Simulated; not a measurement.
# Calculated records

## Stack of 1T-SnSSe under alpha-Ga2Se3 ferroelectric layer, shifted by two thirds of the diagonal in a perpendicular field

The cell holds 8 atoms: 4 Se, 1 Sn, 1 S and 2 Ga. Its edges and angles: a = 3.773 Å, b = 3.773 Å, c = 30.332 Å, α = 90.0°, β = 90.0°, γ = 120.0°. Regions: layer 1: 1T-SnSSe, 3 atoms (1 Se, 1 Sn and 1 S); layer 2: alpha-Ga2Se3 ferroelectric layer, 5 atoms (3 Se and 2 Ga). Vacuum lies along c.

```xyz
8
Lattice="3.7734 0.0000 0.0000 -1.8867 3.2678 0.0000 0.0000 0.0000 30.3319" Properties=species:S:1:pos:R:3
Se    1.8867    1.0893    9.0000
Sn    0.0000    0.0000   10.6082
S     0.0000    2.1786   12.0666
Se    1.8867    1.0893   14.9751
Ga    0.0000    0.0000   16.1237
Se    0.0000    0.0000   18.4734
Ga    0.0000    2.1786   20.0646
Se    1.8867    1.0893   21.3319
```

```
method                                     : plane-wave DFT, PBE-D3(BJ), built-in PAW (set soft_1); PAW set soft_1 (and 1 further level or step)
program                                    : unnamed code
settings of one run                        : cutoff 420 eV, 12×12×1 k-mesh, smearing width 0.02585 eV, 2 layers, PAW set soft 1
cost                                       : 4 runs, 7.6 min in all on 4 threads of Intel Xeon Platinum 8259CL at 2.50GHz (Skylake/Cascade Lake), shared host (the runs of this entry)
notes                                      : The program’s warnings: xc potential rough in thin density. There is no gap over 0.03 eV, with or without the field. Spin-orbit coupling is left out, which matters for the bands of elements this heavy.
gap without field                          : none
work function, upper face                  : 5.95 eV
step between the vacuum levels             : 0.879 eV
equivalent conductor thickness, atoms held : 14.3 Å
```

The induced dipole equals that of a perfect conductor 14.27 Å thick, while the outer atoms lie 12.33 Å apart. The two faces differ: the vacuum level above lies 0.88 eV higher than the one below.

[Logs are printed without paths, hosts, clocks, repeated set-up lines and the standing remarks that a program may print on its own settings, such as how far it seeks lower states.]

[Hosts, paths, dates, database ids (printed as entryN), source tags and the programs' standing remarks are cut or masked in the printed files.]

[Maps of the electrostatic potential energy from the program leave out the sawtooth potential of an applied field or a dipole correction, so their vacuum need not be flat; planar profiles and work functions include it.]
